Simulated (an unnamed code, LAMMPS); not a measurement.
# Mg2+ BF4- in dimethyl sulfoxide and 1,3-dioxolane at 400 K (73 atoms): cheaper and dearer calculations compared, part 2 of 2

Aim: see how far forces, energy, pressure and gap of Mg2+ BF4- in dimethyl sulfoxide and 1,3-dioxolane at 400 K (73 atoms) move when the settings change, and what each change costs. A setting counts as converged where the r.m.s. difference of forces stays under 1 % of the r.m.s. force.

unnamed code; Kohn-Sham DFT, PBE+D4, PAW (set soft_2), plane waves.

The cell: 11 C, 6 O, 30 H, 4 S, 4 B, 16 F and 2 Mg. The network of contacts between molecules at the start is that of the classical potential that made the cell. The density was typed from a rule of thumb and may lie off the real one at this temperature. Only the Γ point is sampled in the main run, in a cell whose shortest periodic width is 9 Å.

So far. Step 10 (Own harder PAW set (1050 eV)): Forces differ from the reference by 7.2 meV/Å r.m.s., 0.77 % of their size. It took 34 s and 13 cycles; the reference's time can't be set against it, since the two runs asked for unlike analyses. Step 11 (Cutoff 500 eV): Forces differ from the reference by 3.3 meV/Å r.m.s., 0.35 % of their size, within a tolerance of 1 %; the energy by -2.6 meV/atom.

### 13. What the reference run shows

The comparisons rest on this run, so its electronic structure is set out here.

Neighbours are counted within 1.34 Å (H-C), 1.72 Å (F-B), 2.52 Å (F-Mg), 1.85 Å (C-C), 1.73 Å (C-O), 2.21 Å (C-S), 1.93 Å (O-S), 2.52 Å (O-Mg).

Length of the force by element and coordination:

| element | coordination | atoms | mean length of the force (eV/Å) | spread | least | most |
| --- | --- | --- | --- | --- | --- | --- |
| B | all | 4 | 2.17 | 0.479 | 1.44 | 2.67 |
| C | all | 11 | 1.97 | 0.434 | 1.12 | 2.54 |
| F | all | 16 | 1.70 | 0.596 | 0.641 | 2.86 |
| F | 1 | 10 | 1.63 | 0.395 | 1.21 | 2.63 |
| F | 2 | 6 | 1.81 | 0.817 | 0.641 | 2.86 |
| H | all | 30 | 1.04 | 0.551 | 0.0987 | 2.18 |
| Mg | all | 2 | 1.64 | 0.302 | 1.34 | 1.94 |
| Mg | 5 | 1 | 1.34 | 0 | 1.34 | 1.34 |
| Mg | 6 | 1 | 1.94 | 0 | 1.94 | 1.94 |
| O | all | 6 | 1.45 | 0.610 | 0.799 | 2.70 |
| O | 2 | 5 | 1.45 | 0.669 | 0.799 | 2.70 |
| O | 3 | 1 | 1.44 | 0 | 1.44 | 1.44 |
| S | all | 4 | 1.79 | 0.623 | 1.12 | 2.59 |

Intrinsic-atomic-orbital charges by element and coordination:

```csv
element,coordination,atoms,mean charge (e),spread,least,most
B,all,4,0.859,0.0031,0.856,0.864
C,all,11,-0.499,0.268,-0.708,0.0582
F,all,16,-0.439,0.031,-0.487,-0.361
F,1,10,-0.429,0.0323,-0.484,-0.361
F,2,6,-0.457,0.0185,-0.487,-0.434
H,all,30,0.199,0.0206,0.153,0.249
Mg,all,2,1.65,0.0091,1.64,1.66
Mg,5,1,1.66,0,1.66,1.66
Mg,6,1,1.64,0,1.64,1.64
O,all,6,-0.799,0.263,-1.02,-0.418
O,2,5,-0.871,0.227,-1.02,-0.418
O,3,1,-0.438,0,-0.438,-0.438
S,all,4,1.15,0.0413,1.10,1.22
```

Density of states as counts of states in windows of 1 eV (from the Fermi level), total and the larger projections:

| from (eV) | to (eV) | total | F p | C p | H s | C s |
| --- | --- | --- | --- | --- | --- | --- |
| -18 | -15 | 0.0 | 0.0 | 0.0 | 0.0 | 0.0 |
| -15 | -14 | 7.7 | 0.0 | 0.4 | 1.3 | 2.5 |
| -14 | -13 | 2.3 | 0.0 | 0.1 | 0.4 | 1.1 |
| -13 | -12 | 4.5 | 0.0 | 0.0 | 1.5 | 2.4 |
| -12 | -11 | 3.5 | 0.0 | 0.0 | 1.1 | 1.9 |
| -11 | -10 | 4.8 | 0.0 | 0.8 | 0.9 | 1.1 |
| -10 | -9 | 7.5 | 0.4 | 1.0 | 1.4 | 1.3 |
| -9 | -8 | 6.0 | 4.3 | 0.2 | 0.1 | 0.1 |
| -8 | -7 | 10.3 | 5.2 | 1.7 | 0.6 | 0.1 |
| -7 | -6 | 25.6 | 11.2 | 4.2 | 1.9 | 0.1 |
| -6 | -5 | 26.7 | 8.0 | 7.4 | 3.3 | 0.2 |
| -5 | -4 | 31.9 | 12.7 | 9.4 | 5.2 | 0.1 |
| -4 | -3 | 35.8 | 18.9 | 6.3 | 4.0 | 0.1 |
| -3 | -2 | 26.7 | 21.5 | 1.6 | 0.7 | 0.1 |
| -2 | -1 | 14.6 | 6.4 | 1.6 | 0.5 | 0.1 |
| -1 | 0 | 9.2 | 0.1 | 1.0 | 0.6 | 0.1 |
| 0 | 1 | 0.9 | 0.0 | 0.1 | 0.1 | 0.0 |
| 1 | 4 | 0.0 | 0.0 | 0.0 | 0.0 | 0.0 |
| 4 | 5 | 9.9 | 0.0 | 1.4 | 1.2 | 0.8 |

With fixed occupations the program's Fermi level is the highest filled level; weight inside the gap is the broadening of levels at its edges.

Between -26 and -18 eV lie 44 more states.

The stored curve holds about 262 of the 278 electrons; the rest, give or take the few that broadening carries across the Fermi level, lie in deeper levels below its range.

Not all projections were asked for or kept, so they needn't add up to the total.

The levels nearest the highest filled one (over half full), pooled over k-points and spins:

```csv
level less the highest filled one (eV),occupation
-1.02,2
-0.894,2
-0.684,2
-0.229,2
-0.103,2
0,2
4.33,0
4.68,0
4.77,0
4.84,0
4.97,0
5.10,0
```

Valence density in the bc plane at fractional x = 0.136, with atoms of C and O and H and B and F within 0.2 Å of it. It is the smooth field of the valence electrons, not physical close to the nuclei.

Ten steps, logarithmic in the rise over the least value, from '0' (0 e/Å³) to '9' (11 e/Å³), each cell a mean:
```
000000000002355545899520000
000000000000133335798520000
000000000000123434454310000
000000000000134442221100000
000000000000134432000000000
000012221000123321000000000
000135542100011110000000000
000135643210000011210000000
111134543210011223542000001
222233322100123345652000011
233443211000124556542000012
344544321000124566531000001
234544432100013455421000001
123344565310112344310000000
011234787421245443210000000
000124676322478753110000000
000012343212578853110000000
000001122222367642110000000
000000112442233321110000000
000001122332111100000000000
000011222211233210000000000
000112211113577420000000000
000112110014799631232100000
000011100013698633576410000
```
Columns run along b (9.5 Å), rows up along c (9.5 Å). Atoms in or near the plane, at fractional coordinates: C at (0.62, 0.52), O at (0.53, 0.31), H at (0.69, 0.61), B at (0.58, 0.92), F at (0.72, 0.96), F at (0.50, 0.04).

Electrostatic potential energy in the bc plane at fractional x = 0.136, with atoms of C and O and H and B and F within 0.2 Å of it. With pseudopotentials it is smooth inside the atoms' cores, unlike the true potential.

Values in eV, 13 rows by 16 columns, each cell a mean:
```
  6   7   7   7   7   7   6   1 -21 -35 -25 -39 -21   7   7   6
  6   6   7   7   7   6   6   3 -15 -32 -13  -6   3   7   7   6
  6   6   5   5   5   6   6   5  -1  -1   3   6   7   7   6   6
  5   5   2 -13  -2   4   5   6   6   6   5   5   6   6   6   6
  4   4   1 -12  -6   2   4   5   5   4  -6 -12   4   6   5   4
  1  -2  -5  -3   2   4   5   4   0 -22 -30 -11   4   6   5   3
 -1 -10 -25 -12   2   5   6   5   0 -27 -30  -1   5   6   5   4
  3  -2  -9 -13 -25  -2   6   5  -1  -5  -3   3   6   6   5   5
  5   4   4  -4 -21  -3   3  -6 -35 -22  -1   3   5   5   5   5
  5   6   6   5   1  -6  -6  -5 -23 -10   2   4   5   5   5   5
  6   6   7   5  -1 -12 -11   0   4   5   5   5   5   6   6   6
  6   7   7   6   4   0   0 -10 -15   4   6   6   7   6   6   6
  6   7   7   7   7   6   5 -27 -39  -7   2  -9   0   7   7   6
```
Columns run along b (9.5 Å; values clipped at the 3rd and 97th percentile), rows up along c (9.5 Å). Atoms in or near the plane, at fractional coordinates: C at (0.62, 0.52), O at (0.53, 0.31), H at (0.69, 0.61), B at (0.58, 0.92), F at (0.72, 0.96), F at (0.50, 0.04).

Mean intrinsic-atomic-orbital charges: B +0.86, C -0.50, F -0.44, H +0.20, Mg +1.65, O -0.80 e.

### 14. Local order

These statistics describe the geometry on which the runs were made.

Density 1.53 g/cm³, 11.65 Å³ an atom.

Pair distribution functions g(r), in bins of 0.2 Å:

| r (Å) | total | H-H | H-F | H-C | H-O | H-B | H-S |
| --- | --- | --- | --- | --- | --- | --- | --- |
| 1.00 | 1.54 | 0.00 | 0.00 | 12.40 | 0.00 | 0.00 | 0.00 |
| 1.20 | 1.58 | 0.00 | 0.00 | 12.75 | 0.00 | 0.00 | 0.00 |
| 1.40 | 1.39 | 0.00 | 0.00 | 0.00 | 0.00 | 0.00 | 0.00 |
| 1.60 | 0.30 | 0.82 | 0.00 | 0.00 | 0.00 | 0.00 | 0.00 |
| 1.80 | 1.23 | 4.82 | 0.00 | 0.00 | 0.00 | 0.00 | 0.00 |
| 2.00 | 0.67 | 0.98 | 0.00 | 0.24 | 3.24 | 0.00 | 0.00 |
| 2.20 | 0.67 | 0.46 | 0.27 | 0.61 | 0.42 | 0.00 | 1.11 |
| 2.40 | 1.09 | 0.81 | 0.86 | 0.17 | 0.31 | 0.00 | 9.16 |
| 2.60 | 0.88 | 1.22 | 0.62 | 1.19 | 0.57 | 0.00 | 1.29 |
| 2.80 | 0.76 | 0.67 | 0.80 | 0.77 | 1.69 | 0.34 | 0.69 |
| 3.00 | 1.02 | 0.67 | 1.32 | 1.50 | 2.31 | 0.61 | 0.94 |
| 3.20 | 0.94 | 1.39 | 0.96 | 0.70 | 1.46 | 1.65 | 0.55 |
| 3.40 | 0.78 | 0.39 | 0.67 | 1.24 | 1.11 | 1.96 | 0.26 |
| 3.60 | 1.08 | 1.26 | 0.93 | 1.11 | 1.17 | 1.09 | 0.45 |
| 3.80 | 1.02 | 1.14 | 0.78 | 1.00 | 1.04 | 0.95 | 0.98 |
| 4.00 | 0.94 | 1.04 | 1.31 | 0.45 | 0.35 | 1.57 | 0.18 |
| 4.20 | 0.98 | 0.81 | 0.87 | 0.93 | 0.85 | 0.81 | 0.95 |
| 4.40 | 1.09 | 1.12 | 1.34 | 0.80 | 0.58 | 0.87 | 0.43 |
| 4.60 | 1.19 | 0.88 | 1.77 | 0.92 | 0.54 | 1.18 | 0.94 |

Bonds by pair of elements; cutoffs follow the first minimum of g(r), held within bounds set by covalent radii, and pairs that aren't listed don't count as bonded:

```csv
pair A-B,cutoff (Å),bonds,mean length (Å),spread (Å),shortest (Å),B about A,A about B
H-C,1.34,30,1.10,0.035,1.06,1,2.73
F-B,1.72,16,1.41,0.038,1.34,1,4
F-Mg,2.52,6,1.98,0.09,1.88,0.375,3
C-C,1.85,1,1.51,0,1.51,0.182,0.182
C-O,1.73,4,1.42,0.024,1.39,0.364,0.667
C-S,2.21,8,1.83,0.037,1.75,0.727,2
O-S,1.93,4,1.51,0.014,1.50,0.667,1
O-Mg,2.52,5,1.94,0.089,1.86,0.833,2.5
```

How many atoms have how many bonded neighbours:

```
element  mean   1  2  3   4  5  6
      B     4   0  0  0   4  0  0
      C     4   0  0  0  11  0  0
      F  1.38  10  6  0   0  0  0
      H     1  30  0  0   0  0  0
     Mg   5.5   0  0  0   0  1  1
      O  2.17   0  5  1   0  0  0
      S     3   0  0  4   0  0  0
```

Bond angles (no mean is given where the spread exceeds 20°):

```
 angle  count  mean (°)  spread (°)
 H-C-H     27       110         4.6
 H-C-S     24       109         4.8
 F-B-F     24       109         7.9
F-Mg-O     15         -           -
 C-S-O      8       108         2.6
```

Bond length by coordination (bonds to H left out):

| element | coordination | atoms | mean bond length (Å) |
| --- | --- | --- | --- |
| F | 1 | 10 | 1.41 |
| F | 2 | 6 | 1.70 |
| Mg | 5 | 1 | 1.93 |
| Mg | 6 | 1 | 1.99 |
| O | 2 | 5 | 1.67 |
| O | 3 | 1 | 1.59 |

Rings of the network by King's shortest-path rule, up to 12 atoms, one path for each pair of neighbours; H, halogens, alkali and alkaline-earth atoms are left out, and the last column divides by all other atoms, bonded or not:

```csv
ring size (atoms),rings,per network atom
5,1,0.04
```

For some of the pairs, g(r) has its first main peak near 1.8 Å (H-H), 1.1 Å (H-C), 2.0 Å (H-O), 3.3 Å (H-B) and 2.4 Å (H-S). By these cutoffs all B atoms have 4, all C atoms have 4, 62 % of F atoms have 1 and all H atoms have 1 bonded neighbour. The H-C-H angle averages 110° with a spread of 5°. All rings counted have 5 atoms.

Local excerpt of 10 atoms (numbers count through the whole input) about F54, which bears the longest force; x, y, z are measured from there.

```
atom      x      y      z  distance (Å)  bonds  intrinsic-atomic-orbital charge (e)     Fx     Fy  Fz (eV/Å)
 F54   0.00   0.00   0.00          0.00      2                                -0.46  -0.34  -2.13      -1.89
 B52  -0.12   1.35  -0.28          1.39      4                                 0.86   0.56   1.31       0.20
Mg72   0.30  -0.85   1.68          1.91      5                                 1.66  -0.98   0.15       0.90
 F55  -0.46   1.75   1.05          2.09      1                                -0.45   0.14   1.61      -0.39
 F56   1.21   1.70  -0.74          2.22      1                                -0.44  -1.63   0.51       0.28
 F53  -1.17   1.71  -1.20          2.39      1                                -0.42   1.42  -0.21       0.96
 O35   0.26  -2.43   0.63          2.52      2                                -0.98   0.47  -0.51       0.81
 F70  -1.69  -0.93   1.84          2.67      2                                -0.49   1.27  -0.44      -0.49
  H8  -1.36  -1.19  -2.06          2.74      1                                 0.18   0.54  -0.39      -0.40
 O15   1.89   0.06   1.99          2.74      2                                -1.02  -0.22   0.84      -0.76
```

The column of bonds counts only the pairs H-C within 1.34 Å, F-B within 1.72 Å, F-Mg within 2.52 Å, C-C within 1.85 Å, C-O within 1.73 Å, C-S within 2.21 Å, O-S within 1.93 Å, O-Mg within 2.52 Å; other neighbours, such as metal atoms beside each other in a compound, aren't counted, and periodic images can show an atom twice.

### 15. Results

| Property | Result |
| --- | --- |
| free energy per atom | -379.1312 eV/atom |
| pressure | 2.156 GPa |
| r.m.s. force component | 0.9379 eV/Å |
| gap (highest filled to lowest empty level) | 4.328 eV |
| wall time of the 9 DFT runs | 3.1 min |

**Reading.** Tightening the reference moves its forces by 0.35 % with a cutoff of 500 eV, 0.67 % with the k-mesh 2×2×2 and 0.0016 % with the preset high at the same cutoff, within the tolerance. Of the other numerical variants, cutoff 300 eV (8.7 %) lies over 1 %. Among the changes of functional, dispersion, potentials or spin set against this reference, functional HSE06+D4 moves the forces most, by 258 meV/Å r.m.s. (28 %). The gap changes by +1.67 eV with HSE06 (besides, the parameters of the dispersion term change with the functional).

Between filled and empty levels lie 4.33 eV (at Γ alone); a semilocal functional tends to put such gaps too low. In a disordered cell it changes from sample to sample and from frame to frame. Counting bonds as in the table, all B atoms have 4, all C atoms have 4, 62 % of F atoms have 1 and all H atoms have 1 bonded neighbour.

Caveats: The force components of 0.94 eV/Å r.m.s. hold both thermal displacement and the mismatch between the potential that made the cell and DFT, above all in bond lengths inside molecules. The pressure of 2.2 GPa is that of one thermal frame, in which the classical model's bond lengths enter as well as the volume, without the kinetic term and with the strain of bonds inside molecules.

Wall times in the study that this comes from, which may hold more runs than are used here (Mg2B4H30C11S4O6F16, 73 atoms), on shared hosts:

| program | run | level | k-mesh | cutoff | hardware | runs | wall time |
| --- | --- | --- | --- | --- | --- | --- | --- |
| unnamed code | SCF and DOS | PBE+D4 | 1×1×1 | 420 eV | 4 threads of Intel Xeon 6975P-C (Granite Rapids) | 2 | 7.1 to 8.3 s each |
| unnamed code | SCF and DOS | PBE+D4 | 2×2×2 | 420 eV | 4 threads of Intel Xeon 6975P-C (Granite Rapids) | 1 | 36 s |
| unnamed code | SCF and DOS | PBE | 1×1×1 | 420 eV | 4 threads of Intel Xeon 6975P-C (Granite Rapids) | 1 | 5.7 s |
| unnamed code | SCF and DOS (altered settings) | PBE+D4 | 1×1×1 | 300 eV | 4 threads of Intel Xeon 6975P-C (Granite Rapids) | 1 | 4.5 s |
| unnamed code | SCF and DOS | BLYP+D4 | 1×1×1 | 420 eV | 4 threads of Intel Xeon 6975P-C (Granite Rapids) | 1 | 7.3 s |
| unnamed code | SCF and DOS | HSE06+D4 | 1×1×1 | 420 eV | 4 threads of Intel Xeon 6975P-C (Granite Rapids) | 1 | 75 s |
| unnamed code | SCF and DOS | PBE+D4 | 1×1×1 | 1050 eV | 4 threads of Intel Xeon 6975P-C (Granite Rapids) | 1 | 34 s |
| unnamed code | SCF and DOS | PBE+D4 | 1×1×1 | 500 eV | 4 threads of Intel Xeon 6975P-C (Granite Rapids) | 1 | 9.2 s |

[Logs are printed without paths, hosts, clocks, repeated set-up lines and the standing remarks that a program may print on its own settings, such as how far it seeks lower states.]

[Hosts, paths, dates, database ids (printed as entryN), source tags and the programs' standing remarks are cut or masked in the printed files.]
